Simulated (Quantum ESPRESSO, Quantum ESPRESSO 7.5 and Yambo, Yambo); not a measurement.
**ZrS2 (1T monolayer): Bethe-Salpeter spectra with Yambo**

Wanted: excitons and ε₂ of ZrS2 (1T monolayer), with cost.

Method: PBE and many-body steps on it, plane waves, in Quantum ESPRESSO 7.5 and Yambo 5.3.0.

### Step 1. Starting point

The cell holds 3 atoms: 1 Zr and 2 S. Cell: a = 3.689 Å, b = 3.689 Å, c = 16.000 Å, α = 90.0°, β = 90.0°, γ = 120.0°. Vacuum lies along c.

The structure was relaxed with PBE. The runs that relaxed it are not among those shown.

### Step 2. Empty states on the mesh, 6×6×1 mesh, 100 bands

This step: Quantum ESPRESSO 7.5; DFT, PBE, plane waves, norm-conserving pseudopotentials.

The sums over transitions need many empty states on a uniform mesh; this step solves for them.

The input, pw.in:

```
&control
  calculation = 'nscf'
  prefix = 'x'
  outdir = 'o'
  pseudo_dir = 'pseudo'
/
&system
  ibrav = 0
  nat = 3
  ntyp = 2
  ecutwfc = 58.0
  nbnd = 100
  force_symmorphic = .true.
/
&electrons
  conv_thr = 1e-9
  electron_maxstep = 80
  diago_full_acc = .true.
  diago_thr_init = 5e-6
/
ATOMIC_SPECIES
  Zr 91.224 Zr.upf
  S 32.06 S.upf
CELL_PARAMETERS angstrom
  3.6890878886 -0.0000000002 0.0000000000
  -1.8445439442 3.1948438284 0.0000000000
  0.0000000000 0.0000000000 16.0000000000
ATOMIC_POSITIONS crystal
  Zr 0.0000000000 0.0000000000 0.5000000000
  S 0.3333333333 0.6666666667 0.5903858187
  S 0.6666666667 0.3333333333 0.4096141813
K_POINTS automatic
  6 6 1 0 0 0
```

On the command line:

```bash
$ OMP_NUM_THREADS=1 mpirun -n 8 pw.x -nk 4 -in pw.in > pw.out
```

Output:

```text
Program PWSCF v.7.5 starts

     This program is part of the open-source Quantum ESPRESSO suite
     for quantum simulation of materials; please cite
         "P. Giannozzi et al., J. Phys.:Condens. Matter 21 395502 (2009);
         "P. Giannozzi et al., J. Phys.:Condens. Matter 29 465901 (2017);
         "P. Giannozzi et al., J. Chem. Phys. 152 154105 (2020);
     in publications or presentations arising from this work. More details at

     Atomic positions and unit cell read from directory:
     o/x.save/

     Message from routine setup:
[...]
k = 0.0000 0.3849 0.0000 (  9500 PWs)   bands (ev):

[...]
28.6626  28.9626  29.3586  29.4932  29.9395  30.1457  30.4806  30.6140
    30.9128  30.9634  31.2667  31.3435  31.7911  31.8580  32.3495  32.4624
    32.6390  33.0330  33.2978  33.8493

          k =-0.0000-0.5774 0.0000 (  9430 PWs)   bands (ev):

     [... further k-points ...]

     highest occupied, lowest unoccupied level (ev):    -1.6161   -0.4081

     XML data file, pseudopotentials, collected wavefunctions

=------------------------------------------------------------------------------=
   JOB DONE.
=------------------------------------------------------------------------------=
```

Wall time 10 s (8 MPI ranks of Arm Neoverse V2, shared host); peak memory 0.75 GiB; 82 s of CPU time.

Numbers from this step:

- gap: 1.208 eV
- k of the valence top: 0, 0, 0
- k of the conduction bottom: 0, -0.5, 0
- least direct gap: 1.689 eV
- k points computed: 7
- lowest point of the top converged band, above the valence top: 34.36 eV

On this mesh the gap is 1.208 eV.

The density comes from a self-consistent run that is not shown.

### Step 3. Conversion and set-up

This step: Yambo 5.3.0; conversion and set-up on PBE, plane waves, norm-conserving pseudopotentials.

The states are converted to the many-body program's format and the q mesh is built.

On the command line:

```bash
$ (cd o/x.save; p2y > p2y.log; mv SAVE ../..); yambo > setup.log
```

Output:

```text
 Yambo, version 5.3.0

 [02] CORE Variables Setup
 =========================

  [02.01] Unit cells
  ==================

  Cell kind             :  HCP
  Atoms in the cell     :  Zr  S
  number of Zr atoms    :  1
  number of S  atoms    :  2

  List of atomic masses
  Mass of Zr    :  91.22400
  Mass of S     :  32.06000

  List of atomic coordinates    : [cc]
  Zr1       :   0.00000   0.00000  15.11781  order 1
  S1       : -0.22259E-09   4.0249       17.851      order 2
  S2       :   3.48568   2.01246  12.38494  order 3

[...]
BZ  Q-points                                      :   36

 K/Q-points units:
 rlu = crystal or reduced units; cc = cartesian coordinates; iku = interal k-units

 Q [1]          [rlu]:  0.000000  0.000000  0.000000
 Q [2]          [rlu]:  0.95280E-17  0.16667       0.0000
 Q [3]          [rlu]:  0.19056E-16  0.33333       0.0000
 Q [4]          [rlu]: -0.28584E-16 -0.50000       0.0000
 Q [5]          [rlu]:  0.166667  0.166667  0.000000
 Q [6]          [rlu]:  0.166667  0.333333  0.000000
 Q [7]          [rlu]:  0.333333  0.333333  0.000000

  [03.01] X indexes
  =================

   [03.01.01] Sigma indexes
   ========================

 [06] Game Over & Game summary
```

### Step 4. Screening and self-energy, 6×6×1 mesh, 100 bands, screening to 108.8 eV

G0W0 replaces the xc potential by the self-energy, built once from these orbitals. Only a window of levels is corrected, while the sums run over the empty bands that the input names.

This step: G0W0 on PBE, plane waves, norm-conserving pseudopotentials.

The input, gw1.in:

```
HF_and_locXC
gw0
dyson
ppa
em1d
rim_cut
rim_w
RandQpts= 3000000
RandGvec= 100 RL
CUTGeo= "slab z"
RandGvecW= 9 RL
EXXRLvcs= 58 Ry
VXCRLvcs= 232 Ry
Chimod= "HARTREE"
% BndsRnXp
 1 | 100 |
%
NGsBlkXp= 8 Ry
% LongDrXp
 1 | 1 | 0 |
%
% GbndRnge
 1 | 100 |
%
DysSolver= "n"
ExtendOut
PPAPntXp= 27.21138 eV
% QPkrange
 1 | 1 | 11 | 14 |
 4 | 4 | 11 | 14 |
%
```

On the command line:

```bash
$ OMP_NUM_THREADS=2 mpirun -n 4 yambo -F gw1.in -J gw1 -C gw1 > gw1.log
```

Output:

```text
 Yambo, version 5.3.0

 [02] CORE Variables Setup
 =========================

  [... cell, symmetries and grids as in the set-up ...]

  [02.05] Energies & Occupations
  ==============================

  [X] === General ===
  [X] Electronic Temperature                        :  0.000000  0.000000 [eV K]
  [X] Bosonic    Temperature                        :  0.000000  0.000000 [eV K]
  [X] Finite Temperature mode                       : no
  [X] El. density                                   :  0.12727E+24 [cm-3]
[...]
QP @ state[ 1 ] b range                          :  11  14
  QP @ state[ 2 ] K range                          :   4   4
  QP @ state[ 2 ] b range                          :  11  14
  GF energies kind                                 : Perdew, Burke & Ernzerhof(X)+Perdew, Burke & Ernzerhof(C)
  GF WF`s kind                                     : Perdew, Burke & Ernzerhof(X)+Perdew, Burke & Ernzerhof(C)
  Xs energies kind                                 : Perdew, Burke & Ernzerhof(X)+Perdew, Burke & Ernzerhof(C)
  Xs WF`s kind                                     : Perdew, Burke & Ernzerhof(X)+Perdew, Burke & Ernzerhof(C)

 [14] Game Over & Game summary
```

Numbers from this step:

```
G0W0 gap on the points computed              : 2.707 eV
starting gap on the mesh                     : 1.208 eV
k of the valence top                         : 0, 0, 0
k of the conduction bottom                   : 0, -0.5, 0
least direct G0W0 gap on the computed points : 3.399 eV
```

The gap on the mesh goes from 1.21 eV to 2.71 eV, a correction of +1.50 eV.

The gap opens by 1.499 eV; the next steps shift the empty bands rigidly by 1.710 eV, the correction at the start's least direct gap.

### Step 5. Excitons

Light makes an electron and a hole together. The Bethe-Salpeter equation adds their screened attraction and their exchange, in a window of bands around the gap.

This step: Bethe-Salpeter equation on PBE with a scissors shift, plane waves, norm-conserving pseudopotentials.

The input, bse2.in:

```
optics
bss
bse
em1s
dipoles
rim_cut
rim_w
RandQpts= 3000000
RandGvec= 100 RL
CUTGeo= "slab z"
RandGvecW= 9 RL
Chimod= "HARTREE"
BSKmod= "SEX"
BSEmod= "resonant"
BSSmod= "d"
BSENGexx= 30 Ry
BSENGBlk= 4 Ry
% BSEQptR
 1 | 1 |
%
% BSEBands
 10 | 15 |
%
% BEnRange
 0 | 6 | eV
%
% BDmRange
 0.05 | 0.05 | eV
%
BEnSteps= 121
% BLongDir
 1 | 0 | 0 |
%
% BndsRnXs
 1 | 34 |
%
NGsBlkXs= 4 Ry
% LongDrXs
 1 | 1 | 0 |
%
% KfnQP_E
 1.71 | 1.0 | 1.0 |
%
WRbsWF
FFTGvecs= 30 Ry
```

On the command line:

```bash
$ OMP_NUM_THREADS=2 mpirun -n 4 yambo -F bse2.in -J bse2 -C bse2 > bse2.log
```

Output:

```text
 Yambo, version 5.3.0

 [02] CORE Variables Setup
 =========================

  [... cell, symmetries and grids as in the set-up ...]

  [02.05] Energies & Occupations
  ==============================

  [X] === General ===
  [X] Electronic Temperature                        :  0.000000  0.000000 [eV K]
  [X] Bosonic    Temperature                        :  0.000000  0.000000 [eV K]
  [X] Finite Temperature mode                       : no
  [X] El. density                                   :  0.12727E+24 [cm-3]
  [X] Fermi Level                                   : -1.616071 [eV]

  [X] === Gaps and Widths ===
  [X] Conduction Band Min                           :  1.207987 [eV]
  [X] Valence Band Max                              :  0.000000 [eV]
  [X] Filled Bands                                  :  12
  [X] Empty Bands                                   :   13  100
  [X] Direct Gap                                    :  1.689272 [eV]
  [X] Direct Gap localized at k                     :  1
  [X] Indirect Gap                                  :  1.207987 [eV]
  [X] Indirect Gap between kpts                     :   1   4
  [X] Last valence band width                       :  1.504585 [eV]
  [X] 1st conduction band width                     :  1.169630 [eV]

 [03] Transferred momenta grid and indexing
 ==========================================

 [BZ sampling] Q-grid is User defined and/or read from the database

 IBZ Q-points                                      :   7
 BZ  Q-points                                      :   36

 K/Q-points units:
 rlu = crystal or reduced units; cc = cartesian coordinates; iku = interal k-units

 Q [1]          [rlu]:  0.000000  0.000000  0.000000
 Q [2]          [rlu]:  0.95280E-17  0.16667       0.0000
 Q [3]          [rlu]:  0.19056E-16  0.33333       0.0000
 Q [4]          [rlu]: -0.28584E-16 -0.50000       0.0000
 Q [5]          [rlu]:  0.166667  0.166667  0.000000
 Q [6]          [rlu]:  0.166667  0.333333  0.000000
 Q [7]          [rlu]:  0.333333  0.333333  0.000000

  [03.01] X + BSE indexes
  =======================

   [03.01.01] Sigma indexes
   ========================

 [04] Coloumb potential Random Integration (RIM)
 ===============================================

 Performing RIM of v_slab

  [04.01] RIM initialization
  ==========================

  * Diagonal components only detected *

  8 x (sBL volume)        :  0.043315 [a.u.]
  sBZ random points       :  3000000
  Points outside the sBZ  :  24000829
  RL volume               :  0.194919 [a.u.]
  Integrated volume       :  0.194912 [a.u.]

  [04.02] RIM integrals
  =====================

  Gamma point sphere radius             :  0.040727 [a.u.]
  Points outside the sphere             :  2398884
  [Int_sBZ(q=0) 1/q^2]*(Vol_sBZ)^(-1/3) =:  7.554107
                                 should be <:  7.795600

  Summary of Coulomb integrals for non-metallic bands |Q|[au] RIM/Bare

  Q [1] 0.100000E-4 0.969022 * Q [2] 0.173452 1.029086
  Q [5] 0.300428 1.033038 * Q [3] 0.346905 1.028311
  Q [6] 0.458912 1.018885 * Q [4] 0.520357 1.015272
  Q [7] 0.600856 1.011520
  Non-periodic chartesian directions : none
  Optical renormalization            :  30.23562 [au]
  Polarizability dimension           : length

 [05] Coloumb potential CutOffslab
 =================================

 Cut directionsZ
 Slab Cutoff:Z
 Symmetry test passed : yes

 [WARNING] [Xs] User bands 1-34 break level degeneracy

 [06] External/Internal QP corrections
 =====================================

 [QP_apply] Action to be applied: USER defined scissor

  [06.01]  QP corrections report
  ==============================

  [K+QP] === General ===
  [K+QP] Electronic Temperature                     :  0.000000  0.000000 [eV K]
  [K+QP] Bosonic    Temperature                     :  0.000000  0.000000 [eV K]
  [K+QP] Finite Temperature mode                    : no
  [K+QP] El. density                                :  0.12727E+24 [cm-3]
  [K+QP] Fermi Level                                :  0.000000 [eV]

[...]
[WARNING] [r,Vnl^pseudo] included in position and velocity dipoles.

  [WARNING] In case H contains other non local terms, these are neglected

 [08] Static Dielectric Matrix
 =============================

 [WR./bse2//ndb.em1s]------------------------------------------------------------
  Brillouin Zone Q/K grids (IBZ/BZ)                :    7   36    7   36
  RL vectors                                       :   3485 [WF]
  Coulomb cutoff potential                         : slab z
  Electronic Temperature                           :  0.000000 [K]
  Bosonic    Temperature                           :  0.000000 [K]
  Static diel. fun.  energies                      : Perdew, Burke & Ernzerhof(X)+Perdew, Burke & Ernzerhof(C)
  wavefunctions                                    : Perdew, Burke & Ernzerhof(X)+Perdew, Burke & Ernzerhof(C)
  Global Gauge                                     : length
  X matrix size                                    :  177
  X band range                                     :    1   34
  X e/h energy range                               : -1.000000 -1.000000 [eV]
  X Time ordering                                  : T
  X Hxc Kernel                                     : HARTREE
  X Drude frequency                                :  0.000000  0.000000
  X poles                                          :  100.0000 [o/o]
  RL vectors in the sum                            :   3485
  [r,Vnl] included                                 : yes
  Field direction                                  :  0.707107E-5  0.707107E-5   0.00000
  BZ energy Double Grid                            : no
  BZ energy DbGd points                            : 0
  BZ Q point size factor                           : -1.000000
  X Optical Averaged directions                    : none

 [09] Bethe Salpeter Equation driver
 ===================================

 [WARNING] Coulomb cutoff at q=0. Default/Suggested Lkind= bar

  [09.01] Bethe Salpeter Equation @q1
  ===================================

   [09.01.01] Transition pre-analysis @q1
   ======================================

   [09.01.02] Transition Groups build-up @q1
   =========================================

   [BSK] Transition groups (total):  14
   [BSK] Size (resonant):   324
   [BSK]         (total):   324
   [BSK] N. of matrices :  1

   [09.01.03] Loading Dipoles @q1
   ==============================

   [09.01.04] Independent Particles properties @q1
   ===============================================

   Optical renormalization       :  30.23562 [a.u.]
   Polarizability dimension      : length

   ==========================================================

   [BSE] Exchange components :   3485
   [BSE] Correlation components :   177  1087

    [09.01.05.01] RIM-W interpolation
    =================================

    [WARNING] RIM-W works only for 2D semiconductors with slab cutoff
    Found compatible q grid: 2D
    q_min[ 1 ]:  0.16667      0.11043E-11   0.0000     [rlu]
     0.166667  0.083333  0.000000 [iku]
    q_min[ 2 ]:  0.95280E-17  0.16667       0.0000     [rlu]
     0.10433E-10  0.16667       0.0000     [iku]
    G-vectors :   9
    G-vectors loaded:   63
    Number of interpolated frequencies:  1

    Evaluating coefficients q = 0

    [09.01.05.02] RIM-W integrals
    =============================

    8 x (sBL volume)        :  0.043315 [a.u.]
    sBZ random points       :  3000000
    Points outside the sBZ  :  24000829
    RL volume               :  0.194919 [a.u.]
    Integrated volume       :  0.194912 [a.u.]

    [09.01.05.03] RIM integrals
    ===========================

    Comparison between head Wc = W - v averages: < Wc > [au] RIM-W/RIM

     < -Wc [Q = 1] > 0.329027E-1 0.414400E-4 * < -Wc [Q = 2] > 0.004740 0.004555
     < -Wc [Q = 3] > 0.847595E-3 0.830559E-3 * < -Wc [Q = 4] > 0.285247E-3 0.282151E-3
     < -Wc [Q = 5] > 0.001237 0.001206 * < -Wc [Q = 6] > 0.403703E-3 0.398977E-3
     < -Wc [Q = 7] > 0.190174E-3 0.188823E-3

    Comparison between head Wc = W - v averages: < Wc > [au] RIM-W/RIM

     < -Wc [G = 1,G`=0] > 0.329027E-1 0.414400E-4 * < -Wc [G = 2,G`=0] >-0.002139 0.000000
     < -Wc [G = 3,G`=0] >-0.002139 0.000000 * < -Wc [G = 4,G`=0] > 0.562008E-4  0.00000
     < -Wc [G = 5,G`=0] > 0.561814E-4  0.00000 * < -Wc [G = 6,G`=0] > 0.111506E-3  0.00000
     < -Wc [G = 7,G`=0] > 0.111544E-3  0.00000 * < -Wc [G = 8,G`=0] >-0.351502E-4  0.00000
     < -Wc [G = 9,G`=0] >-0.351572E-4  0.00000

    [09.01.05.04] Screened interaction header I/O
    =============================================

    [09.01.05.05] Main kernel loop
    ==============================

    [09.01.05.06] Wave-Function Phases
    ==================================

    [BSE] WF phases found       :  73.80952 [o/o]

   [09.01.06] BSE solver(s) @q1
   ============================

   [09.01.07] Diago Solver @q1
   ===========================

 [12] Game Over & Game summary
```

This step gave:

```yaml
transitions_in_the_window: 324
direct_gap_of_the_transition_levels: 3.399 eV
lowest_state: 2.431 eV
first_strong_exciton_over_a_fiftieth_of_the_strongest_listed: 2.455 eV
binding_of_the_lowest_state_below_the_direct_gap: 0.9686 eV
```

The lowest state lies at 2.431 eV, 0.969 eV under the direct gap.

Lines within 3 meV are set at the lowest of them, and the highest group, which the list may cut short, is left out. Lines of the exciton spectrum (strongest = 100):

| position (eV) | lines merged | strength, relative |
| --- | --- | --- |
| 2.431 | 1 | 0.0 |
| 2.455 | 2 | 60 |
| 2.462 | 1 | 0.0 |
| 2.711 | 2 | 6.1 |
| 2.800 | 3 | 0.1 |
| 2.845 | 1 | 0.0 |
| 2.855 | 2 | 100 |
| 2.901 | 2 | 3.3 |
| 2.926 | 1 | 0.0 |
| 2.931 | 1 | 0.0 |
| 2.936 | 2 | 0.0 |
| 3.009 | 2 | 0.0 |
| 3.022 | 3 | 41 |

The Im polarisability of the sheet has structure finer than the step of the table below, so its rows give means over 0.2 eV, whole bins alone (the curve runs from 0 to 6 eV). Peaks (eV: height): BSE 2.45: 39.4, 2.85: 68.0, 4.80: 11.6; no electron-hole interaction 3.40: 26.5, 4.00: 66.6, 5.80: 10.2.

Sheet polarisability (bohr); field along x; broadening 0.05 eV; transition window only. Limits: finite bands, cutoff and mesh; no spin-orbit coupling; exciton not shown settled in the k mesh. The Im polarisability of the sheet by photon energy; means over each step:

```csv
photon energy (eV),BSE,no electron-hole interaction
0.2,0.0596,0.0296
0.4,0.0698,0.0330
0.6,0.0831,0.0370
0.8,0.101,0.0418
1.0,0.125,0.0477
1.2,0.159,0.0549
1.4,0.211,0.0640
1.6,0.297,0.0756
1.8,0.456,0.0910
2.0,0.822,0.112
2.2,2.25,0.142
2.4,19.9,0.186
2.6,11.1,0.259
2.8,36.1,0.396
3.0,26.8,0.733
3.2,6.15,2.50
3.4,2.86,15.0
3.6,2.27,4.48
3.8,1.72,18.2
4.0,0.608,45.9
4.2,0.827,9.28
4.4,2.35,4.43
4.6,5.66,3.74
4.8,9.27,2.05
5.0,3.91,0.744
5.2,3.29,1.48
5.4,2.17,4.41
5.6,1.91,4.06
5.8,1.03,7.88
```

### Step 6. Summary of results

- excitons: lowest state 2.431 eV (not settled in the k mesh)

In words: On the 6×6×1 mesh the lowest exciton lies at 2.431 eV, 0.969 eV below the direct gap. That state is dark or weak; the first strong one lies at 2.455 eV. Bindings below are those of the lowest state. A rigid shift treats all transitions alike. In the G0W0 table the openings from the upper filled bands to the empty bands at the same k run from +1.60 to +2.11 eV (median +1.71), where the shift is +1.71 eV, so peaks stand off by such differences. Lines within a few meV of each other can be one level split by numerical noise, or distinct levels. Screening is static and electronic alone, and only transitions inside the band window count. The many-body steps are scalar-relativistic: spin-orbit coupling is not in them.

[Paths, hosts, dates, memory and timing lines, banners, echoed tables and standing remarks are left out of the program output.]

[Logs are printed without paths, hosts, clocks, repeated set-up lines and the standing remarks that a program may print on its own settings, such as how far it seeks lower states.]

[Runs of the session that timed out or met a known fault of the program may be left out.]

[Hosts, paths, dates, database ids (printed as entryN), source tags and the programs' standing remarks are cut or masked in the printed files.]
